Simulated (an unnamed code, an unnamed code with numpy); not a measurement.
# In3Ga5As8 (alloy, x = 0.625, one random ordering in a cell of 16 atoms, cell built by hand): band edges, effective masses and transport, part 3 of 3

Wanted: the gap, valleys, effective masses and constant-relaxation-time transport of In3Ga5As8 (alloy, x = 0.625, one random ordering in a cell of 16 atoms, cell built by hand).

unnamed code; DFT r2SCAN, scalar-relativistic, plane waves, PAW; PAW set soft_1.

So far, gap on the ground-state mesh (eV): step 2 (a first look on a coarse mesh) 0.524; step 3 (rough relaxation) 0.353; step 4 (relaxing the structure) 0.355; step 5 (tight relaxation) 0.355; step 7 (curvature at the band edges) 0.355.

The structure was built from a prototype and need not be the compound's stable phase.

## (8) Transport from the interpolated bands

The bands are interpolated by star functions and summed on a fine mesh. With rigid bands and one relaxation time τ, the Seebeck coefficient is free of τ and the conductivities scale with it.

This step: DFT r2SCAN, scalar-relativistic, plane waves, PAW; PAW set soft_1 (unnamed code with numpy post-processing).

Numbers from this step:

* hole density-of-states mass at 300 K: 0.938 m_e, all valleys
* electron density-of-states mass at 300 K: 0.0506 m_e, all valleys; rough where light
* gap used: 0.3552 eV

Rigid bands, constant relaxation time; rows that the mesh does not resolve are left out; y agrees with x. Transport, by row:

```
T (K)  doping (cm^-3, + holes)  mu - E_VBM (eV)  S x (uV/K)  S z (uV/K)  sigma/tau x (1/(Ω m s))  sigma/tau z (1/(Ω m s))  kappa_e/tau x (W/(m K s))  kappa_e/tau z (W/(m K s))  S² sigma/tau x (W/(m K² s))  S² sigma/tau z (W/(m K² s))  R_H, B along z (cm³/C)  Lorenz number (1e-8 V²/K²)  conductivity mass (m_e)  minority/majority carriers  mean S with tau ~ 1/DOS (uV/K)
  300                 -1.00e21            1.472         -24       -24.5                  9.58e19                  9.58e19                    6.83e14                    6.81e14                      5.51e10                      5.77e10                -0.00438                        2.38                    0.294                    4.20e-27                           -12.3
  300                 -3.00e20             1.24       -38.3       -39.4                  3.36e19                  3.24e19                    2.53e14                    2.44e14                      4.93e10                      5.02e10                 -0.0154                        2.51                    0.254                    1.10e-22                            -0.1
  300                 -1.00e20            1.069       -30.9       -32.1                  1.47e19                  1.39e19                    1.16e14                    1.10e14                      1.41e10                      1.44e10                 -0.0579                        2.62                    0.195                    2.50e-19                            35.8
  300                 -3.00e19           0.8318       -19.3       -17.7                  7.82e18                  7.39e18                    5.63e13                    5.33e13                       2.92e9                       2.30e9                  -0.207                         2.4                     0.11                    8.10e-15                               6
  300                  1.00e17           0.1403       704.5         713                  5.98e15                  5.14e15                    7.05e10                    6.43e10                       2.97e9                       2.62e9                    38.2                           4                    0.495                     7.00e-4                           117.4
  300                  1.00e18           0.0805         517       526.6                  5.94e16                  5.11e16                    4.02e11                    3.50e11                      1.59e10                      1.42e10                    4.21                        2.26                    0.498                     6.90e-6                           431.2
  300                  3.00e18           0.0514       423.6       432.9                  1.78e17                  1.54e17                    1.20e12                    1.04e12                      3.20e10                      2.88e10                    1.39                        2.24                    0.497                     7.50e-7                           345.3
  300                  1.00e19            0.018       323.7       332.3                  5.95e17                  5.17e17                    3.97e12                    3.47e12                      6.23e10                      5.71e10                   0.401                        2.23                    0.495                     6.20e-8                           248.9
  300                  3.00e19          -0.0164       238.2       245.2                  1.80e18                  1.58e18                    1.18e13                    1.05e13                      1.02e11                      9.53e10                   0.122                        2.19                     0.49                     5.40e-9                           171.1
  300                  1.00e20          -0.0657       153.7       158.2                  6.19e18                  5.61e18                    3.93e13                    3.58e13                      1.46e11                      1.40e11                  0.0322                        2.12                     0.47                    2.40e-10                           107.7
  300                  3.00e20          -0.1371        85.6        88.4                  1.94e19                  1.82e19                    1.26e14                    1.18e14                      1.42e11                      1.42e11                  0.0126                        2.16                    0.445                    5.10e-12                              59
  300                  1.00e21          -0.2836        40.4        40.2                  6.06e19                  5.83e19                    4.34e14                    4.13e14                      9.91e10                      9.41e10                 0.00463                        2.38                    0.471                    5.30e-15                            19.4
  600                 -3.00e20            1.224       -72.4       -74.8                  3.35e19                  3.24e19                    5.29e14                    5.15e14                      1.75e11                      1.81e11                 -0.0159                        2.64                    0.255                    1.40e-11                            12.1
  600                 -1.00e20            1.045       -60.5       -61.6                  1.48e19                  1.40e19                    2.66e14                    2.54e14                      5.40e10                      5.31e10                 -0.0594                        3.01                    0.194                     1.30e-9                            55.3
  600                 -3.00e19           0.8169       -43.3       -43.1                  7.54e18                  7.13e18                    1.12e14                    1.06e14                      1.42e10                      1.33e10                  -0.213                        2.47                    0.114                     3.60e-7                            12.5
  600                 -1.00e19           0.6172       -72.5         -72                  3.58e18                  3.40e18                    4.72e13                    4.48e13                      1.88e10                      1.76e10                  -0.639                         2.2                   0.0801                     5.20e-5                           -21.3
  600                  1.00e17           0.2861      -167.6      -172.8                  1.22e17                  1.16e17                    1.22e13                    1.14e13                       3.42e9                       3.45e9                   -20.7                        16.6                        -                        0.68                          -286.2
  600                  1.00e18           0.2227       272.1       265.2                  9.79e16                  9.08e16                    1.53e13                    1.45e13                       7.25e9                       6.39e9                   -8.54                        26.2                        -                       0.062                          -369.6
  600                  3.00e18           0.1684       464.1       466.5                  1.99e17                  1.82e17                    9.32e12                    8.86e12                      4.28e10                      3.96e10                   0.239                        7.91                    0.441                      0.0078                          -344.5
  600                  1.00e19           0.1052       415.8       420.8                  6.24e17                  5.71e17                    9.35e12                    8.64e12                      1.08e11                      1.01e11                   0.349                         2.5                    0.465                     7.00e-4                            29.1
  600                  3.00e19           0.0448       328.1       332.9                  1.87e18                  1.72e18                    2.20e13                    2.02e13                      2.01e11                      1.90e11                   0.125                        1.96                    0.465                     7.20e-5                           218.9
  600                  1.00e20          -0.0296       230.1         234                  6.27e18                  5.81e18                    7.20e13                    6.62e13                      3.32e11                      3.18e11                   0.038                        1.91                    0.461                     5.10e-6                           173.8
  600                  3.00e20          -0.1183       147.1       149.4                  1.89e19                  1.78e19                    2.24e14                    2.08e14                      4.09e11                      3.97e11                  0.0136                        1.96                    0.456                     3.10e-7                           104.9
  600                  1.00e21          -0.2738        76.3          75                  5.95e19                  5.68e19                    7.59e14                    7.07e14                      3.46e11                      3.19e11                 0.00461                        2.11                    0.481                     4.60e-9                            42.6
  900                 -1.00e20            1.008       -92.2       -94.3                  1.46e19                  1.39e19                    4.33e14                    4.18e14                      1.25e11                      1.24e11                 -0.0618                         3.3                    0.196                     3.70e-6                            55.5
  900                 -3.00e19           0.7855       -76.4       -76.6                  7.12e18                  6.74e18                    1.77e14                    1.69e14                      4.15e10                      3.96e10                  -0.224                        2.77                    0.121                     2.20e-4                             9.8
  900                 -1.00e19            0.592      -108.1      -107.8                  3.33e18                  3.16e18                    7.08e13                    6.73e13                      3.89e10                      3.67e10                  -0.655                        2.37                   0.0868                      0.0078                           -41.1
  900                 -1.00e18           0.3916      -146.9      -147.5                  8.88e17                  8.44e17                    5.64e13                    5.30e13                      1.91e10                      1.84e10                   -2.73                        7.03                        -                        0.51                          -149.8
  900                 -1.00e17           0.3652      -123.4      -124.7                  7.30e17                  6.94e17                    6.58e13                    6.18e13                      1.11e10                      1.08e10                   -3.17                        9.98                        -                        0.94                          -170.5
  900                  1.00e17           0.3596      -115.5        -117                  7.02e17                  6.67e17                    6.81e13                    6.40e13                       9.37e9                       9.13e9                   -3.24                        10.8                        -                        0.94                            -175
  900                  1.00e18           0.3357         -68       -70.4                  6.05e17                  5.74e17                    7.86e13                    7.39e13                       2.80e9                       2.85e9                   -3.41                        14.4                        -                        0.53                          -195.4
  900                  3.00e18            0.293        75.6        72.1                  5.24e17                  4.95e17                    9.26e13                    8.74e13                       3.00e9                       2.58e9                   -2.75                        19.6                        -                        0.19                          -233.8
  900                  1.00e19            0.213       339.6       339.2                  7.46e17                  6.97e17                    7.44e13                    7.05e13                      8.60e10                      8.02e10                  -0.295                        11.1                    0.397                       0.026                          -281.5
  900                  3.00e19            0.127       360.8       362.8                  1.89e18                  1.76e18                    5.43e13                    5.06e13                      2.46e11                      2.32e11                  0.0983                         3.2                     0.46                      0.0031                            -174
  900                  1.00e20           0.0245         276       277.8                  6.14e18                  5.75e18                    1.04e14                    9.48e13                      4.68e11                      4.44e11                  0.0401                        1.86                    0.469                     2.50e-4                           115.8
  900                  3.00e20           -0.086       189.1       189.7                  1.82e19                  1.72e19                    2.94e14                    2.69e14                      6.52e11                      6.19e11                  0.0142                        1.78                    0.473                     2.00e-5                             131
  900                  1.00e21          -0.2572       104.2         102                  5.71e19                  5.40e19                    9.54e14                    8.78e14                      6.19e11                      5.62e11                 0.00458                        1.84                    0.503                     6.60e-7                            63.4
```

Mean of the diagonal. Seebeck coefficient against p-type doping:

```csv
p-type doping (cm^-3),300 K (μV/K),600 K (μV/K),900 K (μV/K)
1.0e17,707,-169,-116
1.0e18,520,270,-68.8
3.0e18,427,465,74.5
1.0e19,327,418,340
3.0e19,240,330,362
1.0e20,155,231,277
3.0e20,86.6,148,189
1.0e21,40.3,75.8,104
```

The density of states has structure finer than the step of the table below, so its rows give means over 0.1 eV, whole bins alone (the curve runs from -1.5 to 1.84 eV). Peaks (eV: height): -1.36: 12.1, -0.96: 10.2.

The density of states by energy, zero at the valence-band maximum; means over each step:

energy (eV), density of states (states/eV/cell) and a bar:
```
     -1.4       10.9 ##############################
     -1.3        9.4 ##########################
     -1.2        8.6 ########################
     -1.1        8.5 #######################
     -1.0        9.1 #########################
     -0.9        8.6 ########################
     -0.8        6.2 #################
     -0.7        4.9 #############
     -0.6        4.4 ############
     -0.5        3.9 ###########
     -0.4        3.2 #########
     -0.3        2.5 #######
     -0.2        1.8 #####
     -0.1        1.1 ###
      0.0        0.2 
      0.1        0.0 
      0.2        0.0 
      0.3        0.0 
      0.4        0.0 
      0.5        0.0 
      0.6        0.0 
      0.7        0.0 
      0.8        0.0 
      0.9        0.1 
      1.0        0.1 
      1.1        0.3 #
      1.2        0.6 ##
      1.3        0.9 ###
      1.4        1.4 ####
      1.5        1.7 #####
      1.6        2.0 ######
      1.7        2.9 ########
```

The hot, lightly doped rows show conduction by both carriers. Its onset is set by the gap, which a semilocal level does not get right.

Settings: bands on 8×8×8 points, 398 star functions (5 a point), sums on 50×50×60; no shift of the gap.

The thermal density-of-states mass of electrons, 0.051 mₑ, differs from 0.028 mₑ from the curvature and the valley count: the sum on the mesh is rough for so light a band.

## (9) Summary of results

```json
{
  "gap": "0.355 eV, direct",
  "valence-band maximum": "Γ",
  "conduction-band minimum": "Γ",
  "electron masses (mₑ)": "0.0266, 0.0266, 0.0321",
  "hole masses along [100], from the top branch down (mₑ)": "3.41, 0.0248, 0.477",
  "hole masses along [001], from the top branch down (mₑ)": "0.407, 0.407, 0.0313",
  "Seebeck coefficient at 300 K, p-type 1e19 cm⁻³ (x, y, z)": "324, 324, 332 µV/K"
}
```

In3Ga5As8 (alloy, x = 0.625, one random ordering in a cell of 16 atoms, cell built by hand) has a direct gap of 0.36 eV at this level, from Γ to Γ, with conductivity masses of 0.028 mₑ (from the curvature) for electrons and 0.50 mₑ (thermal average) for holes. It turns non-parabolic quickly (2.6 per eV), so the mass rises with filling. The valence top is 2-fold degenerate, so holes have several branches whose masses depend on direction. At 1e20 cm⁻³ and 300 K the power factor over τ is larger for holes, by a factor of 10; equal relaxation times are assumed, which favours heavy bands. At low doping and high temperature, carriers excited across this gap cut the Seebeck coefficient and raise the Lorenz number. At 300 K and 1e18 cm⁻³ the holes give a Lorenz number of 2.26e-8 V²/K², against 1.86e-8 for one parabolic band: non-parabolic or further bands raise it, and so does an edge that the interpolation resolves poorly, so the value is rough. Semilocal functionals usually give gaps that are too small, and light masses that are too light along with them. Spin–orbit coupling is left out, which can shift and split bands of the heavier elements. The PAW files were made for PBE, whichever functional acts on the valence electrons. One small ordered cell stands for the alloy; a random alloy has other splittings and another bowing.

Measured cost of this study's runs, whether or not they are used above (unnamed code, r2SCAN, In3Ga5As8, 16 atoms, cutoff 500 eV), all on 4 threads of Intel Xeon at 2.50GHz (Skylake/Cascade Lake), shared host:

| run | k-mesh | dense mesh | runs | wall time |
| --- | --- | --- | --- | --- |
| SCF | 4×4×4 | – | 1 | 1.8 min |
| cell relaxation | 4×4×4 | – | 1 | 8.3 min |
| cell relaxation | 6×6×6 | – | 2 | 10 to 12 min each |
| SCF, dense-mesh levels and bands, from a saved state | 6×6×6 | 8×8×8 | 1 | 9.1 min |
| SCF and states at listed k-points, from a saved state | 6×6×6 | – | 1 | 9.5 min |

Each time is that of one step. Some steps read the files of earlier runs, which need not all be listed here.

[Launcher and loader lines and one remark on files are left out of these logs.]

[Logs are printed without paths, hosts, clocks, repeated set-up lines and the standing remarks that a program may print on its own settings, such as how far it seeks lower states.]

[Hosts, paths, dates, database ids (printed as entryN), source tags and the programs' standing remarks are cut or masked in the printed files.]
